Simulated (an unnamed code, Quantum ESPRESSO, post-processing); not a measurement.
# Ballistic transmission: 1 layers of MgO(001) between Au(100) leads, part 3 of 3

How well does the junction conduct in the ballistic limit? It is: 1 layers of MgO(001) between Au(100) leads.

Quantum ESPRESSO 7.5; plane-wave DFT, LDA, JTH PAW pseudopotentials; cross-check by the unnamed code with PAW datasets.

So far. Step 2 (SCF with pw.x): The run needed 18 iterations to bring the estimated error under 1e-07 Ry; the largest force on any atom, held or free, is 0.45 eV/Å. Step 3 (The open system): At no point does T exceed the number of channels.

## (4) The open system, with nz1 = 1

Level of this step: transmission by pwcond, lead and junction from one cell; plane-wave DFT, LDA, JTH PAW pseudopotentials (Quantum ESPRESSO).

How much does a setting matter? One run is repeated with a change.

cond.w.in reads:

```
&inputcond
  outdir = './out'
  prefixt = 'scf'
  tran_file = 'cond.w.dat'
  bdl = 2.8284271247
  bds = 10.2488090779
  ikind = 1
  ewind = 4.0
  epsproj = 1e-05
  nz1 = 1
  energy0 = 0.4
  denergy = -0.4
/
15
  0.00000000 0.00000000 0.01562500
  0.00000000 0.12500000 0.06250000
  0.00000000 0.25000000 0.06250000
  0.00000000 0.37500000 0.06250000
  0.00000000 0.50000000 0.03125000
  0.12500000 0.12500000 0.06250000
  0.12500000 0.25000000 0.12500000
  0.12500000 0.37500000 0.12500000
  0.12500000 0.50000000 0.06250000
  0.25000000 0.25000000 0.06250000
  0.25000000 0.37500000 0.12500000
  0.25000000 0.50000000 0.06250000
  0.37500000 0.37500000 0.06250000
  0.37500000 0.50000000 0.06250000
  0.50000000 0.50000000 0.01562500
3
```

Command:

```sh
$ OMP_NUM_THREADS=1 mpirun -n 4 pwcond.x -in cond.w.in > cond.w.out
```

Numbers of over 12 decimals in the logs are rounded to 6 here.

The program printed:

```text
[banner, memory and clock lines left out]
Program PWCOND v.7.5 starts
[citation notice left out]

[...]
./out/scf.save/
     file Au.LDA_PW-JTH.UPF: wavefunction(s)  6S 0S 6P 0P 5D 0D renormalized
     file O.LDA_PW-JTH.UPF: wavefunction(s)  0S 2P 0P renormalized
     file Mg.LDA_PW-JTH.UPF: wavefunction(s)  3P renormalized

     IMPORTANT: XC functional enforced from input :
     Exchange-correlation= PW
                           (   1   4   0   0   0   0   0)
     Any further DFT definition will be discarded
     Please, verify this is what you really want

     Reading collected, re-writing distributed wavefunctions

===== INPUT FILE containing all the regions =====

     GEOMETRY:

     lattice parameter (alat)  =       5.5721  a.u.
     the volume                =    1773.0998 (a.u.)^3
     the cross section         =      31.0484 (a.u.)^2
     l of the unit cell        =      10.2488 (alat)
     number of atoms/cell      =           15
     number of atomic types    =            3

     crystal axes: (cart. coord. in units of alat)
               a(1) = (  1.0000  0.0000  0.0000 )
               a(2) = (  0.0000  1.0000  0.0000 )
               a(3) = (  0.0000  0.0000 10.2488 )

   Cartesian axes

     site n.     atom                  positions (alat units)
          1        Au     tau(  1)=(  0.0000  0.0000 10.2488  )
          2        Au     tau(  2)=(  0.5000  0.5000  0.7071  )
          3        Au     tau(  3)=(  0.0000  0.0000  1.4142  )
          4        Au     tau(  4)=(  0.5000  0.5000  2.1213  )
          5        Au     tau(  5)=(  0.0000  0.0000  2.8284  )
          6        Au     tau(  6)=(  0.5000  0.5000  3.5355  )
          7        O      tau(  7)=(  0.5000  0.5000  4.4173  )
          8        Mg     tau(  8)=(  0.0000  0.0000  4.4173  )
          9        Au     tau(  9)=(  0.5000  0.5000  5.2991  )
         10        Au     tau( 10)=(  0.0000  0.0000  6.0062  )
         11        Au     tau( 11)=(  0.5000  0.5000  6.7133  )
         12        Au     tau( 12)=(  0.0000  0.0000  7.4204  )
         13        Au     tau( 13)=(  0.5000  0.5000  8.1275  )
         14        Au     tau( 14)=(  0.0000  0.0000  8.8346  )
         15        Au     tau( 15)=(  0.5000  0.5000  9.5417  )

     nr1s                      =           24
     nr2s                      =           24
     nr3s                      =          243
     nr1sx                     =           24
     nr2sx                     =           24
     nr3sx                     =          243
     nr1                       =           36
     nr2                       =           36
     nr3                       =          360
     nr1x                      =           36
     nr2x                      =           36
     nr3x                      =          360

 _______________________________
  Radii of nonlocal spheres:

     type       ibeta     ang. mom.          radius (alat units)
       Au         1         0                    0.4551
       Au         2         0                    0.4551
       Au         3         1                    0.4551
       Au         4         1                    0.4551
       Au         5         2                    0.4551
       Au         6         2                    0.4551
       O          1         0                    0.2535
       O          2         0                    0.2535
       O          3         1                    0.2535
       O          4         1                    0.2535
       Mg         1         0                    0.3362
       Mg         2         0                    0.3362
       Mg         3         1                    0.3362
       Mg         4         1                    0.3362
----- General information -----

--- T calc. with identical leads (ikind=1) ---

     nrx                       =           24
     nry                       =           24
     nz1                       =            1

     energy0               =         4.0E-01
     denergy               =        -4.0E-01
     nenergy               =          3
     ecut2d                =         4.5E+01
     ewind                 =         4.0E+00
     epsproj               =         1.0E-05

     number of k_|| points=   15
                       cryst. coord.
        k(    1) = (   0.0000000   0.0000000), wk =   0.0156250
        k(    2) = (   0.0000000   0.1250000), wk =   0.0625000
[...]
k(   15) = (   0.5000000   0.5000000), wk =   0.0156250
----- Information about left/right lead -----

     nocros                   =           18
     noins                    =           54
     norb                     =           90
     norbf                    =          196
     nrz                      =           67

      iorb      type   ibeta   ang. mom.   m       position (alat)
        1        1       1        0        1   taunew(   1)=(  0.0000  0.0000  0.0000)
        2        1       2        0        1   taunew(   2)=(  0.0000  0.0000  0.0000)
[...]
90        1       6        2        5   taunew(  90)=(  0.0000  0.0000  2.8284)
----- Information about scattering region -----

     noins                    =          160
     norb                     =          196
     norbf                    =          196
     nrz                      =          176

      iorb      type   ibeta   ang. mom.   m       position (alat)
        1        1       1        0        1   taunew(   1)=(  0.0000  0.0000  0.0000)
        2        1       2        0        1   taunew(   2)=(  0.0000  0.0000  0.0000)
[...]
196        1       6        2        5   taunew( 196)=(  0.0000  0.0000  7.4204)
 ngper, shell number =          109          18
 ngper, n2d =          109          67
---  E-Ef =    0.4000000  k =    0.0000000   0.0000000
---  ie =          1  ik =          1
 Nchannels of the left tip =            1
 Right moving states:
   k1(2pi/a)   k2(2pi/a)   E-Ef (eV)
  -0.1959507   0.0000076   0.4000000
 Left moving states:
   k1(2pi/a)   k2(2pi/a)   E-Ef (eV)
   0.1959507   0.0000076   0.4000000

 to transmit
 Band j to band i transmissions and reflections:
    j         i     |T_ij|^2    |R_ij|^2

    1 -->     1     0.98341     0.01659
   Total T_j, R_j =    0.98341  0.01659

E-Ef(ev), T(x2 spins) =    0.4000000   1.9668237
---  E-Ef =    0.0000000  k =    0.0000000   0.0000000
---  ie =          2  ik =          1
 Nchannels of the left tip =            1
 Right moving states:
   k1(2pi/a)   k2(2pi/a)   E-Ef (eV)
  -0.2551606   0.0000083   0.0000000
 Left moving states:
   k1(2pi/a)   k2(2pi/a)   E-Ef (eV)
   0.2551606   0.0000083   0.0000000

 to transmit
 Band j to band i transmissions and reflections:
    j         i     |T_ij|^2    |R_ij|^2

    1 -->     1     0.99838     0.00162
   Total T_j, R_j =    0.99838  0.00162

E-Ef(ev), T(x2 spins) =    0.0000000   1.9967619
---  E-Ef =   -0.4000000  k =    0.0000000   0.0000000
---  ie =          3  ik =          1
 Nchannels of the left tip =            1
 Right moving states:
   k1(2pi/a)   k2(2pi/a)   E-Ef (eV)
  -0.3112265   0.0000091  -0.4000000
 Left moving states:
   k1(2pi/a)   k2(2pi/a)   E-Ef (eV)
   0.3112265   0.0000091  -0.4000000

 to transmit
 Band j to band i transmissions and reflections:
    j         i     |T_ij|^2    |R_ij|^2

    1 -->     1     0.98382     0.01618
   Total T_j, R_j =    0.98382  0.01618

E-Ef(ev), T(x2 spins) =   -0.4000000   1.9676339
 ngper, shell number =          110          55
 ngper, n2d =          110          71
[... further energies and points left out ...]
---  E-Ef =    0.4000000  k =    0.5000000   0.5000000
---  ie =          1  ik =         15
 Nchannels of the left tip =            0
 Right moving states:
   k1(2pi/a)   k2(2pi/a)   E-Ef (eV)
 Left moving states:
   k1(2pi/a)   k2(2pi/a)   E-Ef (eV)

 to transmit
          E-Ef(ev), T =    0.4000000   0.0000000
---  E-Ef =    0.0000000  k =    0.5000000   0.5000000
---  ie =          2  ik =         15
 Nchannels of the left tip =            0
 Right moving states:
   k1(2pi/a)   k2(2pi/a)   E-Ef (eV)
 Left moving states:
   k1(2pi/a)   k2(2pi/a)   E-Ef (eV)

 to transmit
          E-Ef(ev), T =    0.0000000   0.0000000
---  E-Ef =   -0.4000000  k =    0.5000000   0.5000000
---  ie =          3  ik =         15
 Nchannels of the left tip =            0
 Right moving states:
   k1(2pi/a)   k2(2pi/a)   E-Ef (eV)
 Left moving states:
   k1(2pi/a)   k2(2pi/a)   E-Ef (eV)

 to transmit
          E-Ef(ev), T =   -0.4000000   0.0000000
   T_tot     0.40000      0.84381E+00
   T_tot     0.00000      0.83522E+00
   T_tot    -0.40000      0.86966E+00

[...]
```

The changed values were drawn from a wide range, not chosen for quality; the comparison shows what they did here together.

Beside the run it was changed from:

```tsv
quantity	this run	unchanged run	difference
transmission at the Fermi level, one spin	0.4176	0.3878	0.030
lead channels at the Fermi level, one spin	0.7656	0.8281	-0.062
```

Over all energies T moves by up to 0.039, at -0.4 eV.

The physical values in this table move by up to 7.7 %.

## (5) Cross-check with the unnamed code

As a check, the same structure is run in the unnamed code.

Level of this step: plane-wave DFT, LDA, unnamed-code PAW (unnamed code).

input.yaml reads:

```yaml
crystal:
  lattice:
    - [2.9486352775, 0.0, 0.0]
    - [0.0, 2.9486352775, 0.0]
    - [0.0, 0.0, 30.22]
  atoms:
    - { symbol: Au, position: [0.0, 0.0, 0.0] }
    - { symbol: Au, position: [0.5, 0.5, 0.0689940437] }
    - { symbol: Au, position: [0.0, 0.0, 0.1379880874] }
    - { symbol: Au, position: [0.5, 0.5, 0.206982131] }
    - { symbol: Au, position: [0.0, 0.0, 0.2759761747] }
    - { symbol: Au, position: [0.5, 0.5, 0.3449702184] }
    - { symbol: O, position: [0.5, 0.5, 0.4310059563] }
    - { symbol: Mg, position: [0.0, 0.0, 0.4310059563] }
    - { symbol: Au, position: [0.5, 0.5, 0.5170416942] }
    - { symbol: Au, position: [0.0, 0.0, 0.5860357379] }
    - { symbol: Au, position: [0.5, 0.5, 0.6550297816] }
    - { symbol: Au, position: [0.0, 0.0, 0.7240238253] }
    - { symbol: Au, position: [0.5, 0.5, 0.793017869] }
    - { symbol: Au, position: [0.0, 0.0, 0.8620119126] }
    - { symbol: Au, position: [0.5, 0.5, 0.9310059563] }
kpoints:
  mp_grid: { grid: [8, 8, 1] }
hamiltonian:
  xc: lda
scf:
  occupations: { method: fermi_dirac, width: 0.1 }
  convergence: { dr2_threshold: 1.0e-08 }
output:
  transmission: { leads: [[0, 2]], e_range: [-0.4, 0.4], de: 0.4, kmesh: [8, 8] }
  write_potential: true
  write_density: true
  volumetric_format: npy
```

Command:

```sh
$ dft run input.yaml --threads 4 --pin off --max-ram 8192MiB --backend cpu --events-out ev --progress --plain --runs-dir out
```

The program printed:

```text
Engine: dft, aarch64-unknown-linux-gnu
Pseudopotentials: kind: paw
Pseudopotential: Au, paw, valence charge 19, recommended cutoff 420 eV (normal), Au.paw
Pseudopotential: O, paw, valence charge 6, recommended cutoff 420 eV (normal), O.paw
Pseudopotential: Mg, paw, valence charge 10, recommended cutoff 420 eV (normal), Mg.paw
Functional definition: SPW92
  exchange = slater_x
  correlation = pw_c
Crystal: 15 atoms, lattice volume = 262.746 Å³
Basis set: ecut = 420 eV, 5017 PW (Γ)
Bands: 158, of which v1, the nominal top of the filled ones, is band 132 counted from 1 (131 counted from 0)
Symmetry: 16 space group operations
Space group: P4/mmm (ITA 123), of the structure as read, at distance tolerance 6.4e-5 Å
k-points: 15 of 64
Non-local potential: Au, projectors of the file, l = 0: 3, l = 1: 2, l = 2: 2, l = 3: 1
Non-local potential: O, projectors of the file, l = 0: 2, l = 1: 2, l = 2: 1
Non-local potential: Mg, projectors of the file, l = 0: 3, l = 1: 2, l = 2: 1
PAW form: soft (Blöchl's): semilocal exchange-correlation on the pseudo side does not see the compensation charge
PAW frozen core: Au, regenerated for the run's functional, and the local potential with it (the file was generated under x = pbe(κ = 0.804, μ = 0.219515), c = pbe(β = 0.066725))
PAW frozen core: O, regenerated for the run's functional, and the local potential with it (the file was generated under x = pbe(κ = 0.804, μ = 0.219515), c = pbe(β = 0.066725))
PAW frozen core: Mg, regenerated for the run's functional, and the local potential with it (the file was generated under x = pbe(κ = 0.804, μ = 0.219515), c = pbe(β = 0.066725))
PAW one-centre angular grid: Au, 590 points (default); XC on 64 Gauss nodes
PAW one-centre angular grid: O, 110 points (default); XC on 64 Gauss nodes
PAW one-centre angular grid: Mg, 110 points (default); XC on 64 Gauss nodes
Initial density: superposition of atomic densities (neutral atoms: chi_scale 0, normalization atom), corrected by the library's trained network
Initial wavefunctions: pseudopotential atomic-orbital guess
Functional: x = slater, c = lda
SCF iter   1: F=—  HF=-169701.859496 eV  |F-HF|=—  |Δ(HF+E_count)|=         —  Δρ=9.25e-3  dr2=7.66e-1  ethr=1.77e-3  ⟨swp⟩=5.1  Hψ=7633  notcnv=0  defer=131
preconditioner: auto → Kerker (q_TF=auto, 2.729 Å⁻¹)  [metal: Δε(μ)=0.049 eV  Ē_g=9.941 eV  σ=0.100 eV  W_gap=0.12  n_scr=94 (ndim 8)  ℏωp=28.1 eV  f_vac=0.001  D(μ)=4.21/eV (n_scr^D=16)]
SCF iter   2: F=—  HF=-169701.816940 eV  |F-HF|=—  |Δ(HF+E_count)|=   4.26e-2  Δρ=4.19e-3  dr2=4.74e-1  ethr=2.91e-4  ⟨swp⟩=1.1  Hψ=2740  notcnv=0  defer=144
SCF iter   3: F=—  HF=-169701.802354 eV  |F-HF|=—  |Δ(HF+E_count)|=   1.46e-2  Δρ=1.50e-3  dr2=1.80e-1  ethr=1.80e-4  ⟨swp⟩=1.0  Hψ=2157  notcnv=0  defer=144
SCF iter   4: F=—  HF=-169701.798768 eV  |F-HF|=—  |Δ(HF+E_count)|=   3.59e-3  Δρ=1.47e-3  dr2=8.79e-2  ethr=6.84e-5  ⟨swp⟩=1.9  Hψ=2635  notcnv=0  defer=144
SCF iter   5: F=—  HF=-169701.795348 eV  |F-HF|=—  |Δ(HF+E_count)|=   3.42e-3  Δρ=8.91e-4  dr2=1.03e-2  ethr=3.34e-5  ⟨swp⟩=1.1  Hψ=2158  notcnv=0  defer=144
SCF iter   6: F=—  HF=-169701.794444 eV  |F-HF|=—  |Δ(HF+E_count)|=   9.03e-4  Δρ=1.87e-4  dr2=5.79e-4  ethr=3.93e-6  ⟨swp⟩=1.1  Hψ=2403  notcnv=0  defer=145
SCF iter   7: F=—  HF=-169701.794326 eV  |F-HF|=—  |Δ(HF+E_count)|=   1.19e-4  Δρ=8.36e-5  dr2=2.96e-4  ethr=2.20e-7  ⟨swp⟩=2.0  Hψ=3266  notcnv=0  defer=145
SCF iter   8: F=—  HF=-169701.794303 eV  |F-HF|=—  |Δ(HF+E_count)|=   2.26e-5  Δρ=5.60e-5  dr2=2.06e-5  ethr=1.13e-7  ⟨swp⟩=1.5  Hψ=2212  notcnv=0  defer=145
SCF iter   9: F=—  HF=-169701.794168 eV  |F-HF|=—  |Δ(HF+E_count)|=   1.36e-4  Δρ=1.25e-5  dr2=2.20e-6  ethr=7.85e-9  ⟨swp⟩=2.0  Hψ=3523  notcnv=0  defer=150
SCF iter  10: F=—  HF=-169701.794167 eV  |F-HF|=—  |Δ(HF+E_count)|=   1.79e-7  Δρ=4.55e-6  dr2=1.04e-7  ethr=8.35e-10  ⟨swp⟩=2.0  Hψ=3156  notcnv=0  defer=150
SCF iter  11: F=—  HF=-169701.794167 eV  |F-HF|=—  |Δ(HF+E_count)|=   1.37e-8  Δρ=2.21e-6  dr2=6.11e-8  ethr=3.96e-11  ⟨swp⟩=2.0  Hψ=4080  notcnv=0  defer=150
SCF iter  12: F=—  HF=-169701.794167 eV  |F-HF|=—  |Δ(HF+E_count)|=   3.00e-9  Δρ=1.00e-6  dr2=1.96e-8  ethr=2.32e-11  ⟨swp⟩=1.0  Hψ=2157  notcnv=0  defer=150
SCF iter  13: F=-169701.794167 eV  HF=-169701.794167 eV  |F-HF|=2.21e-9  |Δ(HF+E_count)|=  7.86e-10  Δρ=5.63e-7  dr2=2.27e-9  ethr=3.80e-12  ⟨swp⟩=8.8  Hψ=8269  notcnv=0
SCF 1 converged in 13 iterations: F = -169701.794167 eV  dr2 = 2.27e-9
  greatest PAW one-centre occupation: 1.003 electrons in one spin orbital (limit 2), on the Au atom at site 10 (counted from 0), in its partial waves of l = 0
transmission: 68 of 660 steps passed
transmission: 132 of 660 steps passed
[...]
transmission: 660 of 660 steps passed
SCF converged after 13 iterations
Free energy (F): -169701.794167 eV
Harris-Foulkes:  -169701.794167 eV  (|F-HF|=2.21e-9)
Internal energy: -169701.652540 eV  (E = F + TS)
E sigma→0 (E₀):  -169701.723354 eV
Entropy (-TS):   -0.141627 eV (-9.442 meV/atom)
Fermi energy:    17.243810 eV
--- Per-component energies (eV) ---
  E_band       = -3635.246367
  E_kinetic    = 8097.273982
  E_local      = -31637.351103  (includes V_loc(G=0)·N_el)
  E_nonlocal   = 1205.928808
  E_hartree    = 13614.964928
  E_xc         = -3038.091334
  E_vxc        = -3692.156666  (∫ρ·V_xc dr)
  E_paw        = -122923.366383  (= ΣΔE_a)
  E_vpaw       = -4838.891474  (= ΣTr[D̂ρ^β])
  E_aug_tail   = 0.018787  (compensation charges beyond the density's cutoff)
  E_ewald      = -35028.072957
  E_core_change = 7.042730  (= ΣΔE_core)
  E_smearing   = -0.141627  (= −TS)
  E_closure    = 0.000000  (closes the sum)
  Σ components = -169701.794167   (vs F -169701.794167, Δ=0.00e0)
--- Band table (eV; the first three rows and the last of 15) ---
  k-point 0: bands = [... 128 lower, 15.2981, 15.3159, 15.5135, 15.5135, 15.6008, 15.6008, 15.8179, 15.9417, ... 22 higher]
  k-point 1: bands = [... 128 lower, 15.3894, 15.4487, 15.5184, 15.5235, 15.5340, 15.5375, 16.8504, 16.9691, ... 22 higher]
  k-point 2: bands = [... 128 lower, 15.3582, 15.3653, 15.4189, 15.4353, 16.3781, 16.5703, 18.0277, 18.3779, ... 22 higher]
  k-point 14: bands = [... 128 lower, 18.9799, 19.7331, 19.7331, 20.3795, 20.3795, 21.3422, 21.3422, 21.5625, ... 22 higher]
--- Transmission ---
  basis      : 69 plane waves across, 44 finite elements along
  points     : 15, standing for a mesh of 8 x 8
  energies   : 3 from -0.400000 to 0.400000 eV about the Fermi level, 0.400000 eV apart; the leads are filled to 0.000000 eV, and channels, transmission and decay are at 0.000000 eV
  crystal 0  : Au2, at the sites [0, 2], period 4.1700 Å, over 27.11 Å; its Hamiltonian steps by up to 3.9 meV
    offset         : up to 0.0000 Å between an atom of the period and one for which it stands
    channels       : 8.906250e-1 a spin
    conductance    : none, the energies end too early or step too widely for 300 K: set another output.transmission.e_range or a lower de, or, where they end at an eighth of basis.ecutwfc, a higher one
    slowest decay  : 0.1094 /Å at (0.5000, 0.2500)
  junction   : crystal 0 to crystal 0, -1.74 to 24.31 Å
    transmission   : 4.032371e-1 a spin
    conductance    : none, the energies end too early or step too widely for 300 K: set another output.transmission.e_range or a lower de, or, where they end at an eighth of basis.ecutwfc, a higher one
```

The job ended after 19 s (4 threads; peak memory 1.2 GiB; 70 s of CPU time).

Numbers from this step:

| Property | Result |
| --- | --- |
| free energy | -169701.7942 eV |
| energy at zero smearing | -169701.7234 eV |
| smearing term TS | 0.1416 eV |
| Fermi energy | 17.24 eV |
| symmetry operations | 16 |
| transmission at the Fermi level, one spin | 0.4032 |
| lead channels at the Fermi level, one spin | 0.8906 |
| step of the lead's Hamiltonian over a period | 3.9 meV |

Per spin; mean over the k mesh across the current. The transmission, zone mean by energy, zero at the Fermi level:

```tsv
energy (eV)	transmission, zone mean
-0.400	0.405
0.000	0.403
0.400	0.414
```

Per spin; mean over the k mesh across the current. The open channels, zone mean by energy, zero at the Fermi level:

```tsv
energy (eV)	open channels, zone mean
-0.400	0.828
0.000	0.891
0.400	1.02
```

The unnamed code finds T = 0.403 against pwcond's 0.388.

## (6) All levels side by side

All levels:

```tsv
step	T at the Fermi level (per spin)	conductance (G0)	r.m.s. T(E) from the first	CPU time of the step (s)	peak memory (GiB)
unnamed code	0.4032	-	0	69.77	1.217
pwcond	0.3878	0.3878	0.01775	-	-
pwcond, changed setting	0.4176	0.4176	0.01951	-	-
```

Per spin; mean over the k mesh across the current. Table of transmission, zone mean by energy, zero at the Fermi level:

```tsv
energy (eV)	unnamed code	pwcond	pwcond, changed setting
-0.400	0.405	0.396	0.435
0.000	0.403	0.388	0.418
0.400	0.414	0.389	0.422
```

## (7) By hand

The Landauer sum over the mesh, Σ w T = 0.1250 × 0.691 + 0.0625 × 0.939 + 0.0625 × 0.853 + … = 0.3878.

G = 0.388 × 77.48 µS = 30 µS a cell. Times the area of 8.694 Å², the resistance-area product is A/G = 2.89 fΩ m², the leads' contact resistance included.

Free electrons at 1 an atom (4 atoms in 72.5 Å³) have k_F = 1.178 1/Å and offer A k_F²/4π = 0.96 channels per spin; the lead has 0.83 on this mesh.

## (8) Summary of results

```json
{"conductance from T at the Fermi level, a cell (G₀ = 2e²/h)": "0.388 G₀", "conductance per area": "346 S/μm²", "lead channels per spin": "0.83", "the same conductance by the unnamed code": "0.403 G₀"}
```

In words: The junction conducts 0.388 G₀ a cell at the Fermi level (LDA, JTH PAW). At the Fermi level the junction passes 47 % of what the leads offer. At the Fermi level pwcond and the unnamed code differ by 3.8 %, a close match. The codes count unlike numbers of lead channels on 6 % of the mesh. The mean rests on 15 distinct points, the heaviest weighing 0.12, and the mesh was not tested, so even the second digit is unsure. Over -0.4 to 0.4 eV, T lies between 0.39 and 0.40 per spin. The geometry is as built, not relaxed, and the leads are short. A semilocal barrier gap is too small, so real barriers mostly pass less. Spin-orbit coupling is left out; depending on the atoms that carry the levels of interest, it can split and shift them by tenths of an eV to an eV or more.

[Logs are printed without paths, hosts, clocks, repeated set-up lines and the standing remarks that a program may print on its own settings, such as how far it seeks lower states.]

[Hosts, paths, dates, database ids (printed as entryN), source tags and the programs' standing remarks are cut or masked in the printed files.]

[Maps of the electrostatic potential energy from the unnamed code leave out the sawtooth potential of an applied field or a dipole correction, so their vacuum need not be flat; planar profiles and work functions include it.]
